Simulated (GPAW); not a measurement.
# Work function of H/Mo(100) at several levels

Aim: the work function of both faces of H/Mo(100), and its spread over functionals and bases.

Method: GPAW, PAW setups; slab in vacuum, relaxation, in the first sound run; inputs show where later runs differ, in GPAW 26.7.0.

This is a report of a sequence of runs, with most program output left out.

## Step 1: Set-up

The cell holds 6 atoms: 5 Mo and 1 H. Cell: a = 3.150 Å, b = 3.150 Å, c = 26.150 Å, α = 90.0°, β = 90.0°, γ = 90.0°. Vacuum lies along c.

## Step 2: Relaxing the atoms

The atoms are relaxed first, since the surface dipole, and with it the work function, follows the positions of the outer layers. The lowest 3 atoms are held at bulk positions and keep their forces.

The input, run.py:

```python
import json
import numpy as np
from ase import Atoms
from ase.constraints import FixAtoms
from ase.optimize import BFGS
from gpaw import GPAW, PW

slab = Atoms(
    ['Mo', 'Mo', 'Mo', 'Mo', 'Mo', 'H'],
    positions=[
        [0.00000, 0.00000, 9.00000],
        [1.57500, 1.57500, 10.57500],
        [0.00000, 0.00000, 12.15000],
        [1.57500, 1.57500, 13.72500],
        [0.00000, 0.00000, 15.30000],
        [0.00000, 0.00000, 17.15000]],
    cell=[[3.15, 0.0, 0.0], [0.0, 3.15, 0.0], [0.0, 0.0, 26.15]],
    pbc=[True, True, False])

slab.calc = GPAW(mode=PW(500), xc='PBE', kpts={'size': (10, 10, 1), 'gamma': True},
                 occupations={'name': 'fermi-dirac', 'width': 0.1}, nbands='160%',
                 convergence={'density': 1e-05}, maxiter=200,
                 poissonsolver={'dipolelayer': 'xy'},
                 symmetry={'tolerance': 1e-3, 'extra_ids': [1, 1, 1, 0, 0, 0]}, txt='slab.txt')
result = {}
slab.set_constraint(FixAtoms([0, 1, 2]))
path = []
opt = BFGS(slab, maxstep=0.2)
opt.attach(lambda: path.append((slab.get_potential_energy(), slab.positions.tolist(), slab.get_forces().tolist())))
result['relaxed'] = bool(opt.run(fmax=0.03, steps=40))
result['path'] = path
energy = slab.get_potential_energy()
fermi = slab.calc.get_fermi_level()
v = slab.calc.get_electrostatic_potential().mean((0, 1)) - fermi
n = slab.calc.get_pseudo_density().mean((0, 1))
L = slab.cell[2, 2]
z = np.arange(len(v)) * L / len(v)
low, high = slab.positions[:, 2].min(), slab.positions[:, 2].max()
below, above = np.interp([low - 6.8, high + 6.8], z, v)
slopes = [np.interp(x, z, np.gradient(v, z)) for x in (low - 6.8, high + 6.8)]
eps = np.array([[slab.calc.get_eigenvalues(k, s) for k in range(len(slab.calc.get_ibz_k_points()))]
                for s in range(slab.calc.get_number_of_spins())]) - fermi
top, bottom = eps[eps < 0].max(), eps[eps > 0].min()
dipole = slab.get_dipole_moment()[2]
print(f'energy {energy:.4f} eV, Fermi level {fermi:.4f} eV, dipole {dipole:.5f} e A')
print(f'potential 6.8 A off the faces, from the Fermi level: lower {below:.4f} eV, upper {above:.4f} eV')
print(f'slope of the potential there: lower {slopes[0]:.5f}, upper {slopes[1]:.5f} eV/A')
print(f'nearest levels on the mesh: {top:.4f} and {bottom:.4f} eV')
print('magnetic moment', round(slab.get_magnetic_moment(), 3))
result.update(energy=energy, fermi=fermi, dipole=dipole, below=below, above=above, slopes=slopes, edges=[top, bottom],
              z=z.tolist(), v=v.tolist(), n=n.tolist(), positions=slab.positions.tolist(),
              forces=slab.get_forces(apply_constraint=False).tolist(), moments=slab.get_magnetic_moments().tolist())
json.dump(result, open('result.json', 'w'))
```

Run with:

```
$ OMP_NUM_THREADS=1 OPENBLAS_NUM_THREADS=1 python run.py
```

The job ended after 28 min (1 thread of Intel Xeon 6975P-C (Granite Rapids), shared host; peak memory 0.37 GiB).

The steps of the relaxation:

```
step  energy less that of the first step (eV)  largest force (eV/Å)
   1                                   0.0000                1.0643
   2                                  -0.0285                0.8928
   3                                  -0.0853                0.6893
   4                                  -0.0916                0.3576
   5                                  -0.0955                0.1585
   6                                  -0.0974                0.1228
   7                                  -0.0976                0.0885
   8                                  -0.0980                0.0892
   9                                  -0.0985                0.0873
  10                                  -0.0993                0.0699
  11                                  -0.0997                0.0357
  12                                  -0.0998                0.0088
```

The atoms that moved most (Å):

```
atom     dx     dy      dz  length
  H6  0.000  0.000  -0.129   0.129
 Mo4  0.000  0.000   0.079   0.079
 Mo5  0.000  0.000  -0.011   0.011
```

The relaxed structure:

```xyz
6
Lattice="3.1500 0.0000 0.0000 0.0000 3.1500 0.0000 0.0000 0.0000 26.1500" Properties=species:S:1:pos:R:3
Mo    0.0000    0.0000    9.0000
Mo    1.5750    1.5750   10.5750
Mo    0.0000    0.0000   12.1500
Mo    1.5750    1.5750   13.8041
Mo    0.0000    0.0000   15.2889
H     0.0000    0.0000   17.0212
```

This step gave:

| Property | Result |
| --- | --- |
| dipole along the normal | -0.1396 e·Å |
| levels nearest the Fermi level on the mesh | -4.76e-4, 8.81e-4 eV from the Fermi level |
| upper work function | 6.544 eV |
| lower work function | 3.996 eV |

The electrostatic potential energy of an electron (without an applied field's), less the Fermi level, planar mean oscillates, so the rows of the table below give means over windows of 1.6 Å about each position, cut where the curve ends. Its maxima inside the range that stand out by 2 % of the span (Å: eV): 9.8: -7.41, 11.3: -7.88, 13.0: -6.55, 14.5: -8.94, 25.7: 6.54. Its minima: 9.0: -19.1, 10.6: -19.6, 12.1: -19.6, 13.8: -19.5, 15.3: -19.4.

Electrostatic potential energy of an electron (without an applied field's), less the Fermi level, planar mean against z; means over each step:

z (Å), electrostatic potential energy of an electron (without an applied field's), less the Fermi level, planar mean (eV) and a bar from the least value:
```
     0.80        4.1 ##########################
     2.40        4.0 ##########################
     4.00        4.0 ##########################
     5.60        4.0 ##########################
     7.20        2.8 ########################
     8.80      -11.3 ###
    10.40      -13.2 
    12.00      -13.3 
    13.60      -13.0 
    15.20      -12.9 #
    16.80        2.9 ########################
    18.40        6.4 ##############################
    20.00        6.5 ##############################
    21.60        6.5 ##############################
    23.20        6.5 ##############################
    24.80        6.5 ##############################
```

The pseudo valence density, planar mean oscillates, so the rows of the table below give means over windows of 1.55 Å about each position, cut where the curve ends. Its maxima inside the range that stand out by 2 % of the span (Å: e/Å³): 8.9: 1.39, 10.7: 1.42, 12.2: 1.44, 13.8: 1.45, 15.3: 1.45. Its minima: 9.7: 0.507, 11.4: 0.490, 13.0: 0.437, 14.5: 0.551.

Table of pseudo valence density, planar mean by z; means over each step:

```
z (Å)  pseudo valence density, planar mean (e/Å³)
 3.88                                      2.2e-5
 5.43                                      6.4e-4
 6.98                                      0.0180
 8.53                                       0.683
10.08                                       0.893
11.63                                       0.889
13.18                                       0.835
14.73                                       0.949
16.28                                       0.311
17.83                                      0.0366
19.38                                      3.6e-4
20.93                                      2.6e-6
```

The relaxation lowered the energy of the cell by 0.0998 eV (energies extrapolated to zero smearing; the optimiser's log prints free energies). The largest force left on a free atom is 0.0088 eV/Å.

## Step 3: Plane waves, PBE

With the geometry fixed, the planar mean of the potential gives the vacuum level on each side.

This step: GPAW, PAW setups; slab in vacuum (GPAW 26.7.0).

Changes to run.py since step 2:

```diff
@@ -3,4 +3,2 @@
 from ase import Atoms
-from ase.constraints import FixAtoms
-from ase.optimize import BFGS
 from gpaw import GPAW, PW
@@ -13,5 +11,5 @@
         [0.00000, 0.00000, 12.15000],
-        [1.57500, 1.57500, 13.72500],
-        [0.00000, 0.00000, 15.30000],
-        [0.00000, 0.00000, 17.15000]],
+        [1.57500, 1.57500, 13.80409],
+        [-0.00000, 0.00000, 15.28890],
+        [-0.00000, 0.00000, 17.02117]],
     cell=[[3.15, 0.0, 0.0], [0.0, 3.15, 0.0], [0.0, 0.0, 26.15]],
@@ -23,10 +21,4 @@
                  poissonsolver={'dipolelayer': 'xy'},
-                 symmetry={'tolerance': 1e-3, 'extra_ids': [1, 1, 1, 0, 0, 0]}, txt='slab.txt')
+                 symmetry={'tolerance': 1e-3}, txt='slab.txt')
 result = {}
-slab.set_constraint(FixAtoms([0, 1, 2]))
-path = []
-opt = BFGS(slab, maxstep=0.2)
-opt.attach(lambda: path.append((slab.get_potential_energy(), slab.positions.tolist(), slab.get_forces().tolist())))
-result['relaxed'] = bool(opt.run(fmax=0.03, steps=40))
-result['path'] = path
 energy = slab.get_potential_energy()
```

Elapsed: 2.7 min, on 1 thread; peak memory 0.36 GiB.

Numbers from this step:

| Item | Value |
| --- | --- |
| dipole along the normal | -0.1397 e·Å |
| levels nearest the Fermi level on the mesh | -4.88e-4, 8.38e-4 eV from the Fermi level |
| lower work function | 3.995 eV |

The electrostatic potential energy of an electron (without an applied field's), less the Fermi level, planar mean oscillates, so the rows of the table below give means over windows of 1.6 Å about each position, cut where the curve ends. Its maxima inside the range that stand out by 2 % of the span (Å: eV): 9.8: -7.41, 11.3: -7.88, 13.0: -6.55, 14.5: -8.94, 25.7: 6.54. Its minima: 9.0: -19.1, 10.6: -19.6, 12.1: -19.6, 13.8: -19.5, 15.3: -19.4.

Electrostatic potential energy of an electron (without an applied field's), less the Fermi level, planar mean against z; means over each step:

```csv
z (Å),"electrostatic potential energy of an electron (without an applied field's), less the Fermi level, planar mean (eV)"
0.80,4.15
2.40,4.00
4.00,3.99
5.60,3.96
7.20,2.83
8.80,-11.3
10.40,-13.2
12.00,-13.3
13.60,-13.0
15.20,-12.9
16.80,2.87
18.40,6.40
20.00,6.54
21.60,6.54
23.20,6.54
24.80,6.54
```

The pseudo valence density, planar mean oscillates, so the rows of the table below give means over windows of 1.55 Å about each position, cut where the curve ends. Its maxima inside the range that stand out by 2 % of the span (Å: e/Å³): 8.9: 1.39, 10.7: 1.42, 12.2: 1.44, 13.8: 1.45, 15.3: 1.45. Its minima: 9.7: 0.507, 11.4: 0.490, 13.0: 0.437, 14.5: 0.551.

Table of pseudo valence density, planar mean by z; means over each step:

(Unchanged from step 2.)

Force by atom:

```
atom  x (eV/Å)  y (eV/Å)  z (eV/Å)  size
 Mo1      0.00      0.00      1.26  1.26
 Mo2      0.00      0.00     -0.96  0.96
 Mo3      0.00      0.00     -0.30  0.30
 Mo4      0.00      0.00      0.00  0.00
 Mo5      0.00      0.00     -0.01  0.01
  H6      0.00      0.00      0.01  0.01
```

The potential is flat to 1.5e-4 eV/Å where it is read, so the vacuum is wide enough.

## Step 4: Self-consistent run: xc = "vdW-DF2"

The same geometry under vdW-DF2, to see how far the functional moves the levels against the vacuum (the van der Waals functionals take revPBE setups).

Changes to run.py since step 3:

```diff
@@ -17,3 +17,3 @@
 
-slab.calc = GPAW(mode=PW(500), xc='PBE', kpts={'size': (10, 10, 1), 'gamma': True},
+slab.calc = GPAW(mode=PW(500), xc='vdW-DF2', kpts={'size': (10, 10, 1), 'gamma': True},
                  occupations={'name': 'fermi-dirac', 'width': 0.1}, nbands='160%',
```

It took 2.9 min on 1 thread; peak memory 0.59 GiB.

This step gave:

```
dipole along the normal                    : -0.1390 e·Å
levels nearest the Fermi level on the mesh : -0.002808, 8.39e-4 eV from the Fermi level
upper work function                        : 6.972 eV
lower work function                        : 4.436 eV
```

The electrostatic potential energy of an electron (without an applied field's), less the Fermi level, planar mean oscillates, so the rows of the table below give means over windows of 1.6 Å about each position, cut where the curve ends. Its maxima inside the range that stand out by 2 % of the span (Å: eV): 9.8: -7.64, 11.3: -8.11, 13.0: -6.81, 14.5: -9.17, 25.7: 6.97. Its minima: 9.0: -19.3, 10.6: -19.8, 12.1: -19.8, 13.8: -19.7, 15.3: -19.5.

The electrostatic potential energy of an electron (without an applied field's), less the Fermi level, planar mean by z; means over each step:

z (Å), electrostatic potential energy of an electron (without an applied field's), less the Fermi level, planar mean (eV) and a bar from the least value:
```
     0.80        4.6 ###########################
     2.40        4.4 ##########################
     4.00        4.4 ##########################
     5.60        4.4 ##########################
     7.20        3.1 ########################
     8.80      -11.4 ###
    10.40      -13.4 
    12.00      -13.5 
    13.60      -13.2 
    15.20      -13.1 #
    16.80        3.0 ########################
    18.40        6.8 ##############################
    20.00        7.0 ##############################
    21.60        7.0 ##############################
    23.20        7.0 ##############################
    24.80        7.0 ##############################
```

The pseudo valence density, planar mean oscillates, so the rows of the table below give means over windows of 1.55 Å about each position, cut where the curve ends. Its maxima inside the range that stand out by 2 % of the span (Å: e/Å³): 8.9: 1.39, 10.7: 1.42, 12.2: 1.44, 13.8: 1.45, 15.3: 1.45. Its minima: 9.7: 0.505, 11.4: 0.488, 13.0: 0.434, 14.5: 0.548.

Pseudo valence density, planar mean against z; means over each step:

```csv
z (Å),"pseudo valence density, planar mean (e/Å³)"
3.88,3.5e-5
5.43,8.6e-4
6.98,0.0189
8.53,0.683
10.08,0.893
11.63,0.889
13.18,0.835
14.73,0.949
16.28,0.309
17.83,0.0380
19.38,4.1e-4
20.93,3.0e-6
```

Force by atom:

```
atom  x (eV/Å)  y (eV/Å)  z (eV/Å)  size
 Mo1      0.00      0.00      0.23  0.23
 Mo2      0.00      0.00     -1.03  1.03
 Mo3      0.00      0.00     -0.29  0.29
 Mo4      0.00      0.00      0.12  0.12
 Mo5      0.00      0.00      0.82  0.82
  H6      0.00      0.00      0.15  0.15
```

The upper face's work function is 6.972 eV, against 6.544 eV in the first plane-wave PBE run at this geometry.

## Step 5: Self-consistent run: xc = "LDA"

The same geometry under LDA, to see how far the functional moves the levels against the vacuum.

Changes to run.py since step 4:

```diff
@@ -17,3 +17,3 @@
 
-slab.calc = GPAW(mode=PW(500), xc='vdW-DF2', kpts={'size': (10, 10, 1), 'gamma': True},
+slab.calc = GPAW(mode=PW(500), xc='LDA', kpts={'size': (10, 10, 1), 'gamma': True},
                  occupations={'name': 'fermi-dirac', 'width': 0.1}, nbands='160%',
```

Elapsed: 2.5 min, on 1 thread; peak memory 0.37 GiB.

This step gave:

```
dipole along the normal                    : -0.1301 e·Å
levels nearest the Fermi level on the mesh : -0.001465, 0.005089 eV from the Fermi level
upper work function                        : 6.684 eV
lower work function                        : 4.312 eV
```

The upper face's work function is 6.684 eV, against 6.544 eV in the first plane-wave PBE run at this geometry.

## Step 6: OptPBE vdW: xc = "optPBE-vdW"

The same geometry under optPBE-vdW, to see how far the functional moves the levels against the vacuum (the van der Waals functionals take revPBE setups).

Changes to run.py since step 5:

```diff
@@ -17,3 +17,3 @@
 
-slab.calc = GPAW(mode=PW(500), xc='LDA', kpts={'size': (10, 10, 1), 'gamma': True},
+slab.calc = GPAW(mode=PW(500), xc='optPBE-vdW', kpts={'size': (10, 10, 1), 'gamma': True},
                  occupations={'name': 'fermi-dirac', 'width': 0.1}, nbands='160%',
```

Wall time 2.9 min (1 thread); peak memory 0.58 GiB.

This step gave:

```
dipole along the normal                    : -0.1388 e·Å
levels nearest the Fermi level on the mesh : -0.001667, 0.003360 eV from the Fermi level
upper work function                        : 6.761 eV
lower work function                        : 4.228 eV
```

The upper face's work function is 6.761 eV, against 6.544 eV in the first plane-wave PBE run at this geometry.

## Step 7: Self-consistent run: xc = "revPBE"

The same geometry under revPBE, to see how far the functional moves the levels against the vacuum.

Changes to run.py since step 6:

```diff
@@ -17,3 +17,3 @@
 
-slab.calc = GPAW(mode=PW(500), xc='optPBE-vdW', kpts={'size': (10, 10, 1), 'gamma': True},
+slab.calc = GPAW(mode=PW(500), xc='revPBE', kpts={'size': (10, 10, 1), 'gamma': True},
                  occupations={'name': 'fermi-dirac', 'width': 0.1}, nbands='160%',
```

Elapsed: 3 min, on 1 thread; peak memory 0.36 GiB.

Numbers from this step:

| Item | Value |
| --- | --- |
| dipole along the normal | -0.1441 e·Å |
| levels nearest the Fermi level on the mesh | -0.001289, 0.01002 eV from the Fermi level |
| upper work function | 6.471 eV |
| lower work function | 3.843 eV |

The upper face's work function is 6.471 eV, against 6.544 eV in the first plane-wave PBE run at this geometry.

## Step 8: Self-consistent run: xc = "RPBE"

The same geometry under RPBE, to see how far the functional moves the levels against the vacuum.

Changes to run.py since step 7:

```diff
@@ -17,3 +17,3 @@
 
-slab.calc = GPAW(mode=PW(500), xc='revPBE', kpts={'size': (10, 10, 1), 'gamma': True},
+slab.calc = GPAW(mode=PW(500), xc='RPBE', kpts={'size': (10, 10, 1), 'gamma': True},
                  occupations={'name': 'fermi-dirac', 'width': 0.1}, nbands='160%',
```

Wall time 3.2 min (1 thread); peak memory 0.36 GiB.

Numbers from this step:

| Property | Result |
| --- | --- |
| dipole along the normal | -0.1455 e·Å |
| levels nearest the Fermi level on the mesh | -9.30e-4, 0.01102 eV from the Fermi level |
| upper work function | 6.474 eV |
| lower work function | 3.821 eV |

The electrostatic potential energy of an electron (without an applied field's), less the Fermi level, planar mean oscillates, so the rows of the table below give means over windows of 1.6 Å about each position, cut where the curve ends. Its maxima inside the range that stand out by 2 % of the span (Å: eV): 9.8: -7.49, 11.3: -7.95, 13.0: -6.62, 14.5: -9.02, 25.7: 6.47. Its minima: 9.0: -19.2, 10.6: -19.7, 12.1: -19.6, 13.8: -19.5, 15.3: -19.5.

The electrostatic potential energy of an electron (without an applied field's), less the Fermi level, planar mean by z; means over each step:

| z (Å) | electrostatic potential energy of an electron (without an applied field's), less the Fermi level, planar mean (eV) |
| --- | --- |
| 0.80 | 3.98 |
| 2.40 | 3.82 |
| 4.00 | 3.82 |
| 5.60 | 3.78 |
| 7.20 | 2.67 |
| 8.80 | -11.4 |
| 10.40 | -13.3 |
| 12.00 | -13.4 |
| 13.60 | -13.0 |
| 15.20 | -13.0 |
| 16.80 | 2.77 |
| 18.40 | 6.32 |
| 20.00 | 6.47 |
| 21.60 | 6.47 |
| 23.20 | 6.47 |
| 24.80 | 6.47 |

The upper face's work function is 6.474 eV, against 6.544 eV in the first plane-wave PBE run at this geometry.

(Continued in part 2 of 2.)

[Logs are printed without paths, hosts, clocks, repeated set-up lines and the standing remarks that a program may print on its own settings, such as how far it seeks lower states.]

[Hosts, paths, dates, database ids (printed as entryN), source tags and the programs' standing remarks are cut or masked in the printed files.]
